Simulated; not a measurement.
# W-Pt-W stack of (100) layers: lattice stability ahead of a resistivity run, part 2 of 3

Question: is the lattice of W-Pt-W stack of (100) layers stable, and if so, what are its coupling constant and resistivity?

DFT PBE, scalar-relativistic, plane waves, PAW.

So far: The structure; Quick single point; Rough relaxation; Relaxing cell and atoms; Tight relaxation.

**6. Lattice stability: q 2×2×1, k 6×6×1**

Before any scattering is computed, the phonons show whether the structure is a minimum.

The input, input.yaml:

```yaml
crystal:
  lattice:
    - [2.6521780641, 0.0, 0.0]
    - [0.0, 2.6521780641, 0.0]
    - [0.0, 0.0, 31.6399998672]
  atoms:
    - { symbol: W, position: [0.0, 0.0, 0.1688755798] }
    - { symbol: Pt, position: [0.5, 0.5, 0.2357774978] }
    - { symbol: W, position: [0.0, 0.0, 0.3026794158] }
  periodic: [true, true, false]
kpoints:
  mp_grid: { grid: [6, 6, 1] }
hamiltonian:
  xc: pbe
scf:
  occupations: { method: methfessel_paxton, width: 0.2 }
output:
  eigenvalues: true
phonons:
  method: dfpt
  qmesh: [2, 2, 1]
  temperatures: { t_max: 1000, t_step: 50 }
  qpath:
    path: [[0.0, 0.0, 0.0], [0.0, 0.5, 0.0], [0.5, 0.5, 0.0], [0.0, 0.0, 0.0]]
    npoints: 10
```

Started as:

```bash
$ dft run input.yaml --threads 4 --pin off --max-ram 16384MiB --backend cpu --events-out ev --progress --plain --runs-dir out
```

Numbers of over 12 decimals in the logs are rounded to 6 here.

Log:

```text
Warning: crystal.symmetry: narrowed to the stabiliser of the run's FFT grids — unitary ops 16 → 8. A phonons.method: dfpt run fills in the rows of the dynamical matrix that it does not solve by its symmetry operations, which is exact only for operations that map its FFT grids onto themselves: filled in by any other, the frequencies could depend on the order in which like atoms are typed, or, by more than the grids' own error, on where the crystal sits among the grids' points. Excluded: 8 operations. The run can therefore solve more perturbations, solve them on more k-points, or both, and cost more. [rest of the remark cut]
[...]
Crystal: 3 atoms, lattice volume = 222.557 Å³
Basis set: ecut = 420 eV, 4365 PW (Γ), exchange–correlation on 36×36×432 points (8 copies of the dense FFT grid, shifted against one another)
Bands: 28, of which v1, the nominal top of the filled ones, is band 23 counted from 1 (22 counted from 0)
Symmetry: 16 space group operations
k-points: 10 of 36 (irreducible under 8 space group operations)
[...]
SCF iter   1: F=—  HF=-33289.655697 eV  |F-HF|=—  |Δ(HF+E_count)|=         —  Δρ=3.94e-3  dr2=5.42e-2  ethr=1.77e-3  ⟨swp⟩=12.3  Hψ=2036  notcnv=0
[...]
SCF iter  10: F=-33289.658515 eV  HF=-33289.658515 eV  |F-HF|=3.06e-10  |Δ(HF+E_count)|=   2.23e-9  S|Δr|=    0.00e0  Δρ=6.24e-8  dr2=6.13e-12  ethr=1.00e-12  ⟨swp⟩=17.2  Hψ=2861  notcnv=0
SCF 1 converged in 10 iterations: F = -33289.658515 eV  dr2 = 6.13e-12
[...]
phonons: the bands overlap, so this run is a metal and interpolates without the dipole-dipole term. If the crystal is really an insulator or semiconductor, its LO-TO splitting is missing
NSCF: frozen V_eff on 10 k-points
WARN: eigensolver did not converge (k=2): 1 band(s) unlocked after 2 eigensolves, warm-restarted (20 sweeps on the last) at ethr=2.23e-12 eV (storage-precision floor; scheduled 1.00e-12 eV) (lowest unlocked band 27, counted from 0; max residual 3.31e-3 eV among the unlocked bands, 3.31e-3 eV over every band; other slots of this pass that fall short are told together in one closing line; warning suppressed until the next SCF loop or pass starts)
WARN: eigensolver did not converge in 3 slots of this pass, the one above among them; of largest residual over every band (k=9): 1 band(s) unlocked (lowest unlocked band 27, counted from 0; max residual 9.46e-2 eV among the unlocked bands, 9.46e-2 eV over every band); of lowest unlocked band (k=2): band 27
[...]
DFPT response loops at q = (0, 0, 0) (fractional): preconditioner auto → none (partly filled bands, converged f_vac=0.718); β = 0.50; Broyden in place of MSR1
[...]
SCF converged after 10 iterations
Stability not checked: this state was not tested for a lower state beside it, because cold or Methfessel-Paxton smearing, or corrected tetrahedra, fill the levels in a way that the test cannot read (fill_not_monotonic; see scf.lower_state_search)
Free energy (F): -33289.658515 eV
[...]
Internal energy: -33289.666507 eV  (E = F + TS)
E sigma→0 (E₀):  -33289.660513 eV
Entropy (-TS):   0.007992 eV (2.664 meV/atom)
Fermi energy:    -5.387246 eV
Step filling:    the computed levels leave a gap of 0.2513 eV = 1.3 smearing widths at the electron count; against every level under it full and every level over it empty, smearing changes F+E_penalty+E_count by +5.134 meV and its σ→0 estimate by +3.136 meV
[...]
--- Band table (eV; the first three rows and the last of 10) ---
  k-point 0: bands = [... 19 lower, -8.2991, -7.8218, -7.0081, -6.5537, -6.0662, -4.8286, -3.1276, -3.1276, ... 1 higher]
  k-point 1: bands = [... 19 lower, -8.1920, -7.6076, -7.2307, -6.2344, -6.0480, -5.9537, -3.0484, -2.7985, ... 1 higher]
  k-point 2: bands = [... 19 lower, -8.0067, -7.9701, -6.7119, -6.1567, -4.5236, -4.4694, -3.5996, -3.2138, ... 1 higher]
  k-point 9: bands = [... 19 lower, -6.4418, -5.0266, -5.0266, -4.9253, -4.1627, -2.9355, -0.6050, -0.6050, ... 1 higher]
--- Phonons (Γ-DFPT): 6 representative perturbations + reference (Σ response iterations 25) ---
  ASR residual: 3.195e-4 → 0.000e0 eV/Å²; symmetrization residual: 7.031e-5 eV/Å²
  The last average, over the group as it would stand without the narrowing to the FFT grids, took up to 1.881e-5 eV/Å² of the zone centre's force constants
  ASR residual per site (eV/Å²): 4.30e-5 3.20e-4 8.88e-5
  Γ frequencies (cm⁻¹): 0.00 0.00 0.00 65.81 65.81 80.73 80.73 131.60 152.48
--- Phonons (arbitrary-q DFPT): 3 irreducible q on the 2×2×1 mesh ---
  q = [0.0000, 0.0000, 0.0000] (star 1, of the zone-centre solve; hermiticity 1.29e-5, symmetrization 6.11e-13, taken by the last average 1.73e-6): -0.00 0.00 0.00 65.81 65.81 80.73 80.73 131.60 152.48
  q = [0.0000, -0.5000, 0.0000] (star 2, 9 solved perturbations on 16 of 36 k-point pairs; hermiticity 2.71e-6, symmetrization 3.82e-9, taken by the last average 6.29e-7): 64.82 65.23 77.73 87.55 136.16 144.36 164.95 168.35 228.79
  q = [-0.5000, -0.5000, 0.0000] (star 1, 6 solved perturbations in 78 linear systems a pass and spin channel, the states on 16 of 36 k-point pairs; hermiticity 1.02e-6, symmetrization 6.94e-9, taken by the last average 6.65e-7): 75.32 158.84 158.84 159.14 159.14 165.64 170.08 220.84 220.84
  sum rule: each row above includes the acoustic sum rule's correction from the zone centre's row sums; it moved no ω² by more than (0.67 cm⁻¹)²
  mesh force constants: q→R imaginary residual 4.67e-18; ASR residual 3.195e-4 → 0.000e0 eV/Å²; symmetrization residual 7.105e-15 eV/Å²
  interpolated dispersion: 31 rows × 9 modes
  density of states and harmonic sums: on the 24×24×1 q-mesh, interpolated from the force constants of a 2×2×1 supercell (no non-analytic term)
  largest difference from the sums on the solved wave vectors: F 1.23e-1 eV, S 1.87e-4 and C_V 6.42e-5 eV/K
  zero-point energy: 0.071441 eV/cell   skipped modes (ω ≤ 0): 3   left out of the sums: 5.79e-4 of the cell's modes: C_V's classical limit lies that fraction below 3 k_B per atom; for a crystal, a wire or a layer, F and S can be off by more, and a phonons.interpolated_qmesh denser along its periods is the remedy for the sampling
```

Elapsed: 70 s, on 4 threads of Arm Neoverse V1, shared host; peak memory 0.84 GiB.

This step gave:

```
zero point energy                                                              : 0.07144 eV/cell
share of imaginary modes in the plain interpolation between solved wavevectors : 0
highest frequency, solved or plainly interpolated                              : 228.8 cm⁻¹
```

Solved on the 2×2×1 mesh alone; all other wavevectors are interpolated. The phonon branches at the labelled points (cm⁻¹):

```csv
point,branch 1,branch 2,branch 3,branch 4,branch 5,branch 6,branch 7,branch 8,branch 9
Γ,0,0,0,66,66,81,81,132,152
halfway,42,66,67,81,121,121,131,150,172
X,65,65,78,88,136,144,165,168,229
halfway,82,122,122,154,155,158,162,170,225
M,75,159,159,159,159,166,170,221,221
halfway,76,120,122,123,126,140,150,166,174
Γ,0,0,0,66,66,81,81,132,152
```

The phonon branches as a text plot (rows in cm⁻¹):

```
    224 |              ********************
    214 |            **               ***  *****
    205 |           *               **          **
    195 |         **
    186 |                         **              **
    176 |       **                                  ***
    167 |              ***********  ************    ***
    157 |      *    ***          *******************   **
    148 |************  **********   ***         *****************
    138 |  ****   ************ ** **              *****    ***
    129 |**    *****                                *****     ***
    119 |    ** **            *  *                  ***  **
    110 |      *               **                      **
    100 |  **  *            **                         *******
     91 | *  **        ********                          **   **
     81 |******************************      *******     *****  *
     72 | *     ****      **           ******       *****     **
     62 |*****************                                 ***  *
     52 |  **  *  ***                                    *****
     43 |    ** **                                         ***
     33 | ***  *                                              **
     24 |    **                                               **
     14 | ***
      5 |**                                                     *
         Γ               X               M                      Γ
```

Lowest modes at the softest wavevector of the mesh. The modes at q = (0.000, 0.500, 0.000) (shares of kinetic energy by element, %):

```
mode  frequency (cm⁻¹)  W %  Pt %
   1              64.8  100     0
   2              65.2  100     0
   3              77.7    0   100
   4              87.6   11    89
   5             136.2   97     3
   6             144.4  100     0
```

Displacements in mode 1 (64.8 cm⁻¹), the largest set to 1, in the home cell:
```
W1  1.00 0.00 0.00
Pt2 0.00 0.00 0.00
W3  1.00 0.00 0.00
```

Displacements in mode 6 (144.4 cm⁻¹), the largest set to 1, in the home cell:
```
W1  0.00 0.00 1.00
Pt2 0.00 0.00 0.00
W3  0.00 0.00 1.00
```

The modes has structure finer than the step of the table below, so its rows give means over 10 cm⁻¹, whole bins alone (the curve runs from -10 to 245 cm⁻¹). Peaks (cm⁻¹: height): Pt 79.8: 0.0721, 99.1: 0.0306, 116.7: 0.0240, 150.4: 0.0433, 184.1: 0.0209, 200.2: 0.0209, 222.6: 0.0350; W 68.6: 0.0525, 78.2: 0.0505, 105.5: 0.0437, 118.3: 0.0638, 150.4: 0.126, 156.8: 0.121.

Phonopy on the run's constants, 21x21x1 mesh, Gaussian sigma 2.0 cm⁻¹. The modes by wavenumber; means over each step; values in 1/cm⁻¹/cell:

| wavenumber (cm⁻¹) | Pt | W |
| --- | --- | --- |
| 0 | 2.5e-4 | 4.6e-4 |
| 10 | 5.7e-4 | 0.00107 |
| 20 | 9.2e-4 | 0.00175 |
| 30 | 0.00280 | 0.00559 |
| 40 | 0.00277 | 0.00531 |
| 50 | 0.00398 | 0.00842 |
| 60 | 0.00599 | 0.0196 |
| 70 | 0.0106 | 0.0398 |
| 80 | 0.0600 | 0.0403 |
| 90 | 0.0216 | 0.0286 |
| 100 | 0.0161 | 0.0274 |
| 110 | 0.00529 | 0.0196 |
| 120 | 0.0122 | 0.0370 |
| 130 | 0.00705 | 0.0547 |
| 140 | 0.0107 | 0.0770 |
| 150 | 0.0276 | 0.105 |
| 160 | 0.0113 | 0.101 |
| 170 | 0.00985 | 0.0230 |
| 180 | 0.0118 | 0.00109 |
| 190 | 0.00767 | 6.8e-4 |
| 200 | 0.0160 | 9.0e-4 |
| 210 | 0.0169 | 6.1e-4 |
| 220 | 0.0288 | 8.6e-4 |
| 230 | 0.00955 | 3.2e-4 |
| 240 | 3.4e-6 | 0 |

No LO-TO term; unit eigenvectors of the mass-weighted matrix. The modes at Γ (shares of kinetic energy by element, %):

```csv
mode,frequency (cm⁻¹),symmetry,W %,Pt %
1,0.0,unnamed,65,35
2,0.0,unnamed,65,35
3,0.0,unnamed,65,35
4,65.8,Eg,100,0
5,65.8,Eg,100,0
6,80.7,Eu,35,65
7,80.7,Eu,35,65
8,131.6,A1g,100,0
9,152.5,A2u,35,65
```

Displacements in mode 5 (65.8 cm⁻¹), the largest set to 1:
```
W1   1.00 -0.04  0.00
Pt2  0.00  0.00  0.00
W3  -1.00  0.04  0.00
```

Displacements in mode 9 (152.5 cm⁻¹), the largest set to 1:
```
W1   0.00  0.00 -0.53
Pt2  0.00  0.00  1.00
W3   0.00  0.00 -0.53
```

Among the solved wavevectors the lowest mode, translations apart, is 64.8 cm⁻¹, so these are real on this k mesh.

**7. Coupling and resistivity: q 3×3×1, k 9×9×1, scattering 12×12×1**

Phonons, couplings and the Boltzmann equation in one run.

input.yaml, as its differences from that of step 6:

```diff
@@ -11,3 +11,3 @@
 kpoints:
-  mp_grid: { grid: [6, 6, 1] }
+  mp_grid: { grid: [9, 9, 1] }
 hamiltonian:
@@ -20,3 +20,3 @@
   method: dfpt
-  qmesh: [2, 2, 1]
+  qmesh: [3, 3, 1]
   temperatures: { t_max: 1000, t_step: 50 }
@@ -25 +25,4 @@
     npoints: 10
+  electrical_resistivity:
+    mesh: [12, 12, 1]
+    temperatures: [20.0, 50.0, 77.0, 100.0, 150.0, 200.0, 300.0, 400.0, 600.0, 800.0]
```

Log:

```text
[the first part of the log is left out]
  E_nonlocal   = 202.057376
  E_hartree    = 81237.723062
  E_xc         = -792.767857
  E_vxc        = -776.662024  (∫ρ·V_xc dr)
  E_paw        = -26578.949289  (= ΣΔE_a)
  E_vpaw       = -538.502716  (= ΣTr[D̂ρ^β])
  E_aug_tail   = 0.000089  (compensation charges beyond the density's cutoff)
  E_ewald      = 75601.255816
  E_smearing   = 0.005615  (= −TS)
  E_closure    = 0.000000  (closes the sum)
  Σ components = -33289.347068   (vs F -33289.347068, Δ=0.00e0)
--- Band table (eV; the first three rows and the last of 15) ---
  k-point 0: bands = ["-104.7350", "-79.2976", "-79.2975", "-58.9526", "-58.7546", "-58.7546", "-43.7469", "-43.7304", "-42.8734", "-42.8734", "-42.8723", "-42.8723", "-14.9888", "-12.3793", "-12.2236", "-12.0776", "-8.9700", "-8.6474", "-8.2395", "-8.2395", "-7.6775", "-6.8894", "-6.5280", "-5.9709", "-4.7354", "-2.9616", "-2.9616", "-2.0293"]
  k-point 1: bands = ["-104.7325", "-79.2874", "-79.2873", "-58.9479", "-58.8027", "-58.7506", "-43.7302", "-43.7160", "-43.0192", "-43.0192", "-42.8611", "-42.8602", "-14.6315", "-12.1536", "-11.8902", "-11.7579", "-8.9679", "-8.3763", "-8.3729", "-8.1887", "-7.6336", "-6.8602", "-6.4143", "-5.9874", "-5.3673", "-2.9722", "-2.7934", "-2.0691"]
  k-point 2: bands = ["-104.7263", "-79.2615", "-79.2615", "-58.9358", "-58.9234", "-58.7407", "-43.6878", "-43.6795", "-43.3793", "-43.3769", "-42.8297", "-42.8292", "-13.7624", "-11.7072", "-11.4263", "-10.8556", "-9.0493", "-8.2956", "-8.0656", "-7.6458", "-7.5819", "-7.0201", "-6.5458", "-5.6716", "-5.4536", "-2.7718", "-2.5117", "-2.2993"]
  k-point 14: bands = ["-104.6943", "-79.1296", "-79.1295", "-59.1038", "-59.1031", "-58.8737", "-43.8671", "-43.8647", "-43.8642", "-43.8611", "-43.4888", "-43.4846", "-12.5313", "-11.4241", "-11.3875", "-11.3129", "-9.8639", "-7.6948", "-7.5992", "-6.2598", "-5.1819", "-5.1747", "-4.8263", "-3.8844", "-3.0694", "-1.0776", "-0.7201", "0.7715"]
--- Phonons (Γ-DFPT): 6 representative perturbations + reference (Σ response iterations 31) ---
  ASR residual: 1.864e-4 → 0.000e0 eV/Å²; symmetrization residual: 2.925e-7 eV/Å²
  The last average, over the group as it would stand without the narrowing to the FFT grids, took up to 1.248e-7 eV/Å² of the zone centre's force constants
  ASR residual per site (eV/Å²): 5.37e-5 1.86e-4 5.44e-5
  Γ frequencies (cm⁻¹): 0.00 0.00 0.00 64.88 64.88 91.60 91.60 123.71 152.55
--- Phonons (arbitrary-q DFPT): 3 irreducible q on the 3×3×1 mesh ---
  q = [0.0000, 0.0000, 0.0000] (star 1, of the zone-centre solve; hermiticity 5.36e-8, symmetrization 6.91e-13, taken by the last average 1.14e-8): -0.00 -0.00 0.00 64.88 64.88 91.60 91.60 123.71 152.55
  q = [0.0000, 0.3333, 0.0000] (star 4, 9 solved perturbations on 45 of 81 k-point pairs; hermiticity 3.48e-8, symmetrization 1.19e-10, taken by the last average 3.98e-9): -43.14 -36.97 76.94 79.00 80.93 122.01 180.79 188.09 202.47
  q = [0.3333, 0.3333, 0.0000] (star 4, 6 solved perturbations in 378 linear systems a pass and spin channel, the states on 81 of 81 k-point pairs; hermiticity 1.52e-8, symmetrization 1.70e-10, taken by the last average 3.91e-9): 60.77 93.99 95.57 159.66 163.73 163.78 166.42 182.87 189.86
  sum rule: each row above includes the acoustic sum rule's correction from the zone centre's row sums; it moved no ω² by more than (0.51 cm⁻¹)²
  mesh force constants: q→R imaginary residual 0.00e0; ASR residual 1.864e-4 → 0.000e0 eV/Å²; symmetrization residual 7.105e-15 eV/Å²
  interpolated dispersion: 31 rows × 9 modes
  density of states and harmonic sums: on the 24×24×1 q-mesh, interpolated from the force constants of a 3×3×1 supercell (no non-analytic term)
  largest difference from the sums on the solved wave vectors: F 2.17e-1 eV, S 2.93e-4 and C_V 7.67e-5 eV/K
  zero-point energy: 0.066778 eV/cell   skipped modes (ω ≤ 0): 38, of them read as no rigid motion or as one in doubt: 35 (3.333e-1 modes/cell left out, lowest -62.33 cm⁻¹)   left out of the sums: 3.76e-2 of the cell's modes: C_V's classical limit lies that fraction below 3 k_B per atom; for a crystal, a wire or a layer, F and S can be off by more, and a phonons.interpolated_qmesh denser along its periods is the remedy for the sampling
Error: electrical resistivity: the mode of lowest frequency at the wavevector [0.0000, -0.5000, 0.0000] is imaginary, -62.33 cm⁻¹ (written negative): the force constants describe an unstable lattice; relax the structure, enlarge phonons.supercell (under dfpt, kpoints.mp_grid), or, with a block electrical_resistivity or superconductivity, name a file of force constants under which the crystal is stable (phonons.electron_phonon_force_constants)
The harmonic force constants that this run solved are whole in <dir>
```

The job ended after 3.1 min (4 threads; peak memory 1.5 GiB).

The run ended with an error.

The program's message: “electrical resistivity: the mode of lowest frequency at the wavevector [0.0000, -0.5000, 0.0000] is imaginary, -62.33 cm⁻¹ (written negative): the force constants describe an unstable lattice; relax t …”

The run stops because a mode is imaginary on the scattering mesh, where no scattering rate is defined; denser k meshes, other smearings and, between solved wavevectors, finer q meshes show whether the instability is real.

[end of part 2 of 3]

[Logs are printed without paths, hosts, clocks, repeated set-up lines and the standing remarks that a program may print on its own settings, such as how far it seeks lower states.]

[Hosts, paths, dates, database ids (printed as entryN), source tags and the programs' standing remarks are cut or masked in the printed files.]
